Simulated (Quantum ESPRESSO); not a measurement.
# F-CC-F chair, 1 layer: a series in biaxial strain, part 5 of 6

Wanted: a table for F-CC-F chair, 1 layer against biaxial strain, and what can be fitted to it.

Quantum ESPRESSO 7.5; plane-wave DFT, PBE, GBRV ultrasoft pseudopotentials.

So far. Step 2 (Variable-cell relaxation of the reference):  The last row is no step: it is a fresh SCF in the final cell with a new plane-wave basis, -1 meV from the row before. Step 6 (Bands along a path, -4 %): Along this path the valence top lies at Γ and the conduction bottom at Γ.

### 7. Relaxation with pw.x, -3 %

File m1.relax.in:

```
&control
  prefix = 'm1.relax'
  outdir = './out'
  pseudo_dir = './pseudo'
  nstep = 40
  forc_conv_thr = 0.0003
  calculation = 'relax'
  tstress = .true.
/
&system
  ibrav = 0
  nat = 4
  ntyp = 2
  ecutwfc = 50
  ecutrho = 250
  occupations = 'smearing'
  smearing = 'fd'
  degauss = 0.002
/
&electrons
  conv_thr = 1e-09
  mixing_beta = 0.4
  electron_maxstep = 120
  mixing_mode = 'plain'
/
&ions
/
ATOMIC_SPECIES
  F   18.9984  f_pbe_v1.4.uspp.F.UPF
  C   12.0110  c_pbe_v1.2.uspp.F.UPF
CELL_PARAMETERS angstrom
  2.52728281400000 0.00000000000000 0.00000000000000
  -1.26364140700000 2.18869111909000 0.00000000000000
  0.00000000000000 0.00000000000000 18.16666666700000
ATOMIC_POSITIONS crystal
  F   0.666666666700 0.333333333300 0.410582410800
  C   0.666666666700 0.333333333300 0.486538502600
  C   0.333333333300 0.666666666700 0.513461497400
  F   0.333333333300 0.666666666700 0.589417589200
K_POINTS automatic
  12 12 1 0 0 0
```

The run is started by

```console
$ OMP_NUM_THREADS=1 mpirun -n 4 pw.x -nk 4 -in m1.relax.in > m1.relax.out
```

What it wrote:

```text
[banner, memory and clock lines left out]
Program PWSCF v.7.5 starts
[...]
Message from routine setup:
[...]
number of electrons       =        22.00
     number of Kohn-Sham states=           15
     kinetic-energy cutoff     =      50.0000  Ry
     charge density cutoff     =     250.0000  Ry
[...]
number of k points=    19  Fermi-Dirac smearing, width (Ry)=  0.0020
[...]
Dense  grid:    45029 G-vectors     FFT dimensions: (  25,  25, 180)
[...]
negative rho (up, down):  1.830E-04 0.000E+00
     Starting wfcs are   16 randomized atomic wfcs
[...]
negative rho (up, down):  1.205E-04 0.000E+00
[...]
estimated scf accuracy    <       0.21304292 Ry
[...]
negative rho (up, down):  9.378E-05 0.000E+00
[...]
estimated scf accuracy    <       0.04668491 Ry
[...]
negative rho (up, down):  1.109E-04 0.000E+00
[...]
estimated scf accuracy    <       0.00901806 Ry
[...]
negative rho (up, down):  1.056E-04 0.000E+00
[...]
estimated scf accuracy    <       0.00040742 Ry
[...]
negative rho (up, down):  8.907E-05 0.000E+00
[...]
estimated scf accuracy    <       0.00002942 Ry
[...]
negative rho (up, down):  8.440E-05 0.000E+00
[...]
estimated scf accuracy    <       0.00000621 Ry
[...]
negative rho (up, down):  8.234E-05 0.000E+00
[...]
estimated scf accuracy    <       0.00000020 Ry
[...]
negative rho (up, down):  8.167E-05 0.000E+00
[...]
estimated scf accuracy    <       0.00000007 Ry
[...]
negative rho (up, down):  8.156E-05 0.000E+00
[...]
the Fermi energy is    -2.1388 ev
!    total energy              =    -120.12454757 Ry
     estimated scf accuracy    <          7.9E-10 Ry
     smearing contrib. (-TS)   =       0.00000000 Ry
     internal energy E=F+TS    =    -120.12454757 Ry
[...]
one-electron contribution =   -1000.18108806 Ry
     hartree contribution      =     506.08456034 Ry
     xc contribution           =     -25.97416589 Ry
     ewald contribution        =     399.94614606 Ry
     convergence has been achieved in   9 iterations
     negative rho (up, down):  8.156E-05 0.000E+00
[...]
Total force =     0.007600     Total SCF correction =     0.000142
[...]
negative rho (up, down):  8.156E-05 0.000E+00
[...]
negative rho (up, down):  8.569E-05 0.000E+00
[...]
negative rho (up, down):  8.398E-05 0.000E+00
[...]
estimated scf accuracy    <       0.00001059 Ry
[...]
negative rho (up, down):  8.304E-05 0.000E+00
[...]
estimated scf accuracy    <       0.00000230 Ry
[...]
negative rho (up, down):  8.259E-05 0.000E+00
[...]
estimated scf accuracy    <       0.00000060 Ry
[...]
negative rho (up, down):  8.223E-05 0.000E+00
[...]
estimated scf accuracy    <       0.00000002 Ry
[...]
negative rho (up, down):  8.202E-05 0.000E+00
[...]
estimated scf accuracy    <          9.9E-09 Ry
[...]
negative rho (up, down):  8.172E-05 0.000E+00
[...]
the Fermi energy is    -2.1326 ev
!    total energy              =    -120.12457522 Ry
     estimated scf accuracy    <          6.8E-10 Ry
     smearing contrib. (-TS)   =       0.00000000 Ry
     internal energy E=F+TS    =    -120.12457522 Ry
[...]
one-electron contribution =    -999.66177429 Ry
     hartree contribution      =     505.82894431 Ry
     xc contribution           =     -25.97264983 Ry
     ewald contribution        =     399.68090460 Ry
     convergence has been achieved in   6 iterations
     negative rho (up, down):  8.172E-05 0.000E+00
[...]
Total force =     0.003711     Total SCF correction =     0.000147
[...]
negative rho (up, down):  8.172E-05 0.000E+00
[...]
negative rho (up, down):  8.130E-05 0.000E+00
[...]
negative rho (up, down):  8.145E-05 0.000E+00
[...]
estimated scf accuracy    <       0.00000422 Ry
[...]
negative rho (up, down):  8.156E-05 0.000E+00
[...]
estimated scf accuracy    <       0.00000074 Ry
[...]
negative rho (up, down):  8.162E-05 0.000E+00
[...]
estimated scf accuracy    <       0.00000009 Ry
[...]
negative rho (up, down):  8.165E-05 0.000E+00
[...]
estimated scf accuracy    <       0.00000002 Ry
[...]
negative rho (up, down):  8.167E-05 0.000E+00
[...]
estimated scf accuracy    <          5.4E-10 Ry
[...]
negative rho (up, down):  8.168E-05 0.000E+00
[...]
estimated scf accuracy    <          9.7E-11 Ry
[...]
negative rho (up, down):  8.169E-05 0.000E+00
[...]
estimated scf accuracy    <          1.0E-11 Ry
[...]
negative rho (up, down):  8.170E-05 0.000E+00
[...]
the Fermi energy is    -2.1326 ev
!    total energy              =    -120.12458164 Ry
     estimated scf accuracy    <          3.9E-13 Ry
     smearing contrib. (-TS)   =       0.00000000 Ry
     internal energy E=F+TS    =    -120.12458164 Ry
[...]
one-electron contribution =    -999.12507723 Ry
     hartree contribution      =     505.56077886 Ry
     xc contribution           =     -25.96943197 Ry
     ewald contribution        =     399.40914870 Ry
     convergence has been achieved in   8 iterations
     negative rho (up, down):  8.170E-05 0.000E+00
[...]
Total force =     0.000045     Total SCF correction =     0.000004
[...]
negative rho (up, down):  8.170E-05 0.000E+00
[...]
```

Elapsed: 15 s, on 4 MPI ranks of Arm Neoverse V1, shared host; peak memory 0.34 GiB; 61 s of CPU time.

Hardly anything moved in the relaxation; the energy changed by under 0.2 meV an atom.

This step gave:

```
free energy  : -1634.3782 eV
Fermi energy : -2.133 eV
```

### 8. Ground state, -3 %

File m1.scf.in:

```
&control
  prefix = 'm1.scf'
  outdir = './out'
  pseudo_dir = './pseudo'
  calculation = 'scf'
  tprnfor = .true.
/
&system
  ibrav = 0
  nat = 4
  ntyp = 2
  ecutwfc = 40
  ecutrho = 200
  occupations = 'smearing'
  smearing = 'fd'
  degauss = 0.002
  nbnd = 15
/
&electrons
  conv_thr = 1e-09
  mixing_beta = 0.4
  electron_maxstep = 120
  mixing_mode = 'plain'
/
ATOMIC_SPECIES
  F   18.9984  f_pbe_v1.4.uspp.F.UPF
  C   12.0110  c_pbe_v1.2.uspp.F.UPF
CELL_PARAMETERS angstrom
  2.52728281400000 0.00000000000000 0.00000000000000
  -1.26364140700000 2.18869111909000 0.00000000000000
  0.00000000000000 0.00000000000000 18.16666666700000
ATOMIC_POSITIONS crystal
  F   0.666666666700 0.333333333300 0.410434027300
  C   0.666666666700 0.333333333300 0.486407304100
  C   0.333333333300 0.666666666700 0.513592695900
  F   0.333333333300 0.666666666700 0.589565972700
K_POINTS automatic
  12 12 1 0 0 0
```

The run is started by

```console
$ OMP_NUM_THREADS=1 mpirun -n 4 pw.x -nk 4 -in m1.scf.in > m1.scf.out
```

What it wrote:

```text
[banner, memory and clock lines left out]
Program PWSCF v.7.5 starts
[...]
Message from routine setup:
[...]
number of electrons       =        22.00
     number of Kohn-Sham states=           15
     kinetic-energy cutoff     =      40.0000  Ry
     charge density cutoff     =     200.0000  Ry
[...]
number of k points=    19  Fermi-Dirac smearing, width (Ry)=  0.0020
[...]
Dense  grid:    32459 G-vectors     FFT dimensions: (  24,  24, 160)
[...]
negative rho (up, down):  3.902E-04 0.000E+00
     Starting wfcs are   16 randomized atomic wfcs
[...]
negative rho (up, down):  1.928E-04 0.000E+00
[...]
estimated scf accuracy    <       0.21223312 Ry
[...]
negative rho (up, down):  1.370E-04 0.000E+00
[...]
estimated scf accuracy    <       0.04663899 Ry
[...]
negative rho (up, down):  2.078E-04 0.000E+00
[...]
estimated scf accuracy    <       0.00903532 Ry
[...]
negative rho (up, down):  2.133E-04 0.000E+00
[...]
estimated scf accuracy    <       0.00040756 Ry
[...]
negative rho (up, down):  2.045E-04 0.000E+00
[...]
estimated scf accuracy    <       0.00002876 Ry
[...]
negative rho (up, down):  2.093E-04 0.000E+00
[...]
estimated scf accuracy    <       0.00000429 Ry
[...]
negative rho (up, down):  2.138E-04 0.000E+00
[...]
estimated scf accuracy    <       0.00000019 Ry
[...]
negative rho (up, down):  2.175E-04 0.000E+00
[...]
estimated scf accuracy    <       0.00000006 Ry
[...]
negative rho (up, down):  2.243E-04 0.000E+00
[...]
the Fermi energy is    -2.1323 ev
!    total energy              =    -120.12350340 Ry
     estimated scf accuracy    <          4.8E-10 Ry
     smearing contrib. (-TS)   =       0.00000000 Ry
     internal energy E=F+TS    =    -120.12350340 Ry
[...]
one-electron contribution =    -999.12156847 Ry
     hartree contribution      =     505.55821942 Ry
     xc contribution           =     -25.96930259 Ry
     ewald contribution        =     399.40914823 Ry
     convergence has been achieved in   9 iterations
     negative rho (up, down):  2.243E-04 0.000E+00
[...]
Total force =     0.000268     Total SCF correction =     0.000062
[...]
```

Elapsed: 3.6 s, on 4 MPI ranks; peak memory 0.3 GiB.

This step gave:

- free energy: -1634.3635 eV
- Fermi energy: -2.132 eV
- valence top, on the run's zero: -3.552 eV
- conduction bottom, on the run's zero: -0.5414 eV
- gap by band count: 3.010 eV

### 9. Relaxation with pw.x, 3 %

File m7.relax.in:

```
&control
  prefix = 'm7.relax'
  outdir = './out'
  pseudo_dir = './pseudo'
  nstep = 40
  forc_conv_thr = 0.0003
  calculation = 'relax'
  tstress = .true.
/
&system
  ibrav = 0
  nat = 4
  ntyp = 2
  ecutwfc = 50
  ecutrho = 250
  occupations = 'smearing'
  smearing = 'fd'
  degauss = 0.002
/
&electrons
  conv_thr = 1e-09
  mixing_beta = 0.4
  electron_maxstep = 120
  mixing_mode = 'plain'
/
&ions
/
ATOMIC_SPECIES
  F   18.9984  f_pbe_v1.4.uspp.F.UPF
  C   12.0110  c_pbe_v1.2.uspp.F.UPF
CELL_PARAMETERS angstrom
  2.68360958600000 0.00000000000000 0.00000000000000
  -1.34180479300000 2.32407407491000 0.00000000000000
  0.00000000000000 0.00000000000000 18.16666666700000
ATOMIC_POSITIONS crystal
  F   0.666666666700 0.333333333300 0.410582410800
  C   0.666666666700 0.333333333300 0.486538502600
  C   0.333333333300 0.666666666700 0.513461497400
  F   0.333333333300 0.666666666700 0.589417589200
K_POINTS automatic
  12 12 1 0 0 0
```

The run is started by

```console
$ OMP_NUM_THREADS=1 mpirun -n 4 pw.x -nk 4 -in m7.relax.in > m7.relax.out
```

What it wrote:

```text
[banner, memory and clock lines left out]
Program PWSCF v.7.5 starts
[...]
Message from routine setup:
[...]
number of electrons       =        22.00
     number of Kohn-Sham states=           15
     kinetic-energy cutoff     =      50.0000  Ry
     charge density cutoff     =     250.0000  Ry
[...]
number of k points=    19  Fermi-Dirac smearing, width (Ry)=  0.0020
[...]
Dense  grid:    51095 G-vectors     FFT dimensions: (  25,  25, 180)
[...]
negative rho (up, down):  2.086E-04 0.000E+00
     Starting wfcs are   16 randomized atomic wfcs
[...]
negative rho (up, down):  1.462E-04 0.000E+00
[...]
estimated scf accuracy    <       0.19999577 Ry
[...]
negative rho (up, down):  1.125E-04 0.000E+00
[...]
estimated scf accuracy    <       0.03968620 Ry
[...]
negative rho (up, down):  1.273E-04 0.000E+00
[...]
estimated scf accuracy    <       0.00950504 Ry
[...]
negative rho (up, down):  1.154E-04 0.000E+00
[...]
estimated scf accuracy    <       0.00033072 Ry
[...]
negative rho (up, down):  9.684E-05 0.000E+00
[...]
estimated scf accuracy    <       0.00004104 Ry
[...]
negative rho (up, down):  9.001E-05 0.000E+00
[...]
estimated scf accuracy    <       0.00001344 Ry
[...]
negative rho (up, down):  8.692E-05 0.000E+00
[...]
estimated scf accuracy    <       0.00000084 Ry
[...]
negative rho (up, down):  8.563E-05 0.000E+00
[...]
estimated scf accuracy    <       0.00000006 Ry
[...]
negative rho (up, down):  8.500E-05 0.000E+00
[...]
estimated scf accuracy    <          4.0E-09 Ry
[...]
negative rho (up, down):  8.439E-05 0.000E+00
[...]
the Fermi energy is    -2.4628 ev
!    total energy              =    -120.12585771 Ry
     estimated scf accuracy    <          1.5E-10 Ry
     smearing contrib. (-TS)   =       0.00000000 Ry
     internal energy E=F+TS    =    -120.12585771 Ry
[...]
one-electron contribution =    -897.50931850 Ry
     hartree contribution      =     454.42488974 Ry
     xc contribution           =     -25.75156111 Ry
     ewald contribution        =     348.71013216 Ry
     convergence has been achieved in  10 iterations
     negative rho (up, down):  8.439E-05 0.000E+00
[...]
Total force =     0.004753     Total SCF correction =     0.000034
[...]
negative rho (up, down):  8.439E-05 0.000E+00
[...]
negative rho (up, down):  8.465E-05 0.000E+00
[...]
negative rho (up, down):  8.449E-05 0.000E+00
[...]
estimated scf accuracy    <       0.00000648 Ry
[...]
negative rho (up, down):  8.440E-05 0.000E+00
[...]
estimated scf accuracy    <       0.00000113 Ry
[...]
negative rho (up, down):  8.435E-05 0.000E+00
[...]
estimated scf accuracy    <       0.00000015 Ry
[...]
negative rho (up, down):  8.432E-05 0.000E+00
[...]
estimated scf accuracy    <       0.00000003 Ry
[...]
negative rho (up, down):  8.426E-05 0.000E+00
[...]
the Fermi energy is    -2.4580 ev
!    total energy              =    -120.12587130 Ry
     estimated scf accuracy    <          8.0E-10 Ry
     smearing contrib. (-TS)   =       0.00000000 Ry
     internal energy E=F+TS    =    -120.12587130 Ry
[...]
one-electron contribution =    -898.11807183 Ry
     hartree contribution      =     454.72940365 Ry
     xc contribution           =     -25.75554874 Ry
     ewald contribution        =     349.01834562 Ry
     convergence has been achieved in   5 iterations
     negative rho (up, down):  8.426E-05 0.000E+00
[...]
Total force =     0.002127     Total SCF correction =     0.000066
[...]
negative rho (up, down):  8.426E-05 0.000E+00
[...]
negative rho (up, down):  8.289E-05 0.000E+00
[...]
negative rho (up, down):  8.343E-05 0.000E+00
[...]
estimated scf accuracy    <       0.00000252 Ry
[...]
negative rho (up, down):  8.376E-05 0.000E+00
[...]
estimated scf accuracy    <       0.00000052 Ry
[...]
negative rho (up, down):  8.395E-05 0.000E+00
[...]
estimated scf accuracy    <       0.00000014 Ry
[...]
negative rho (up, down):  8.407E-05 0.000E+00
[...]
estimated scf accuracy    <          6.0E-09 Ry
[...]
negative rho (up, down):  8.415E-05 0.000E+00
[...]
estimated scf accuracy    <          1.5E-09 Ry
[...]
negative rho (up, down):  8.419E-05 0.000E+00
[...]
estimated scf accuracy    <          2.0E-10 Ry
[...]
negative rho (up, down):  8.426E-05 0.000E+00
[...]
the Fermi energy is    -2.4487 ev
!    total energy              =    -120.12587430 Ry
     estimated scf accuracy    <          4.8E-12 Ry
     smearing contrib. (-TS)   =       0.00000000 Ry
     internal energy E=F+TS    =    -120.12587430 Ry
[...]
one-electron contribution =    -898.43202324 Ry
     hartree contribution      =     454.88513808 Ry
     xc contribution           =     -25.75694078 Ry
     ewald contribution        =     349.17795164 Ry
     convergence has been achieved in   7 iterations
     negative rho (up, down):  8.426E-05 0.000E+00
[...]
Total force =     0.000358     Total SCF correction =     0.000012
[...]
negative rho (up, down):  8.426E-05 0.000E+00
[...]
```

The job ended after 15 s (4 MPI ranks; peak memory 0.35 GiB; 61 s of CPU time).

No atom moved by 0.005 Å in the relaxation.

This step gave:

```
free energy  : -1634.3958 eV
Fermi energy : -2.449 eV
```

### 10. Self-consistent run, 3 %

File m7.scf.in:

```
&control
  prefix = 'm7.scf'
  outdir = './out'
  pseudo_dir = './pseudo'
  calculation = 'scf'
  tprnfor = .true.
/
&system
  ibrav = 0
  nat = 4
  ntyp = 2
  ecutwfc = 40
  ecutrho = 200
  occupations = 'smearing'
  smearing = 'fd'
  degauss = 0.002
  nbnd = 15
/
&electrons
  conv_thr = 1e-09
  mixing_beta = 0.4
  electron_maxstep = 120
  mixing_mode = 'plain'
/
ATOMIC_SPECIES
  F   18.9984  f_pbe_v1.4.uspp.F.UPF
  C   12.0110  c_pbe_v1.2.uspp.F.UPF
CELL_PARAMETERS angstrom
  2.68360958600000 0.00000000000000 0.00000000000000
  -1.34180479300000 2.32407407491000 0.00000000000000
  0.00000000000000 0.00000000000000 18.16666666700000
ATOMIC_POSITIONS crystal
  F   0.666666666700 0.333333333300 0.410730233800
  C   0.666666666700 0.333333333300 0.486582476900
  C   0.333333333300 0.666666666700 0.513417523100
  F   0.333333333300 0.666666666700 0.589269766200
K_POINTS automatic
  12 12 1 0 0 0
```

The run is started by

```console
$ OMP_NUM_THREADS=1 mpirun -n 4 pw.x -nk 4 -in m7.scf.in > m7.scf.out
```

What it wrote:

```text
[banner, memory and clock lines left out]
Program PWSCF v.7.5 starts
[...]
Message from routine setup:
[...]
number of electrons       =        22.00
     number of Kohn-Sham states=           15
     kinetic-energy cutoff     =      40.0000  Ry
     charge density cutoff     =     200.0000  Ry
[...]
number of k points=    19  Fermi-Dirac smearing, width (Ry)=  0.0020
[...]
Dense  grid:    36563 G-vectors     FFT dimensions: (  24,  24, 160)
[...]
negative rho (up, down):  4.041E-04 0.000E+00
     Starting wfcs are   16 randomized atomic wfcs
[...]
negative rho (up, down):  2.093E-04 0.000E+00
[...]
estimated scf accuracy    <       0.19987411 Ry
[...]
negative rho (up, down):  1.473E-04 0.000E+00
[...]
estimated scf accuracy    <       0.03961845 Ry
[...]
negative rho (up, down):  2.189E-04 0.000E+00
[...]
estimated scf accuracy    <       0.00947102 Ry
[...]
negative rho (up, down):  2.195E-04 0.000E+00
[...]
estimated scf accuracy    <       0.00033357 Ry
[...]
negative rho (up, down):  2.116E-04 0.000E+00
[...]
estimated scf accuracy    <       0.00004221 Ry
[...]
negative rho (up, down):  2.158E-04 0.000E+00
[...]
estimated scf accuracy    <       0.00001403 Ry
[...]
negative rho (up, down):  2.202E-04 0.000E+00
[...]
estimated scf accuracy    <       0.00000088 Ry
[...]
negative rho (up, down):  2.238E-04 0.000E+00
[...]
estimated scf accuracy    <       0.00000006 Ry
[...]
negative rho (up, down):  2.262E-04 0.000E+00
[...]
estimated scf accuracy    <          6.0E-09 Ry
[...]
negative rho (up, down):  2.304E-04 0.000E+00
[...]
the Fermi energy is    -2.4477 ev
!    total energy              =    -120.12482755 Ry
     estimated scf accuracy    <          1.7E-10 Ry
     smearing contrib. (-TS)   =       0.00000000 Ry
     internal energy E=F+TS    =    -120.12482755 Ry
[...]
one-electron contribution =    -898.42853870 Ry
     hartree contribution      =     454.88254687 Ry
     xc contribution           =     -25.75678698 Ry
     ewald contribution        =     349.17795126 Ry
     convergence has been achieved in  10 iterations
     negative rho (up, down):  2.304E-04 0.000E+00
[...]
Total force =     0.000282     Total SCF correction =     0.000037
[...]
```

Elapsed: 6 s, on 4 MPI ranks; peak memory 0.31 GiB; 24 s of CPU time.

This step gave:

| Property | Result |
| --- | --- |
| free energy | -1634.3815 eV |
| Fermi energy | -2.448 eV |
| valence top, on the run's zero | -4.116 eV |
| conduction bottom, on the run's zero | -0.9389 eV |
| gap by band count | 3.177 eV |

(Continued in part 6 of 6.)

[Logs are printed without paths, hosts, clocks, repeated set-up lines and the standing remarks that a program may print on its own settings, such as how far it seeks lower states.]

[Hosts, paths, dates, database ids (printed as entryN), source tags and the programs' standing remarks are cut or masked in the printed files.]

[Maps of the electrostatic potential energy from the unnamed code leave out the sawtooth potential of an applied field or a dipole correction, so their vacuum need not be flat; planar profiles and work functions include it.]
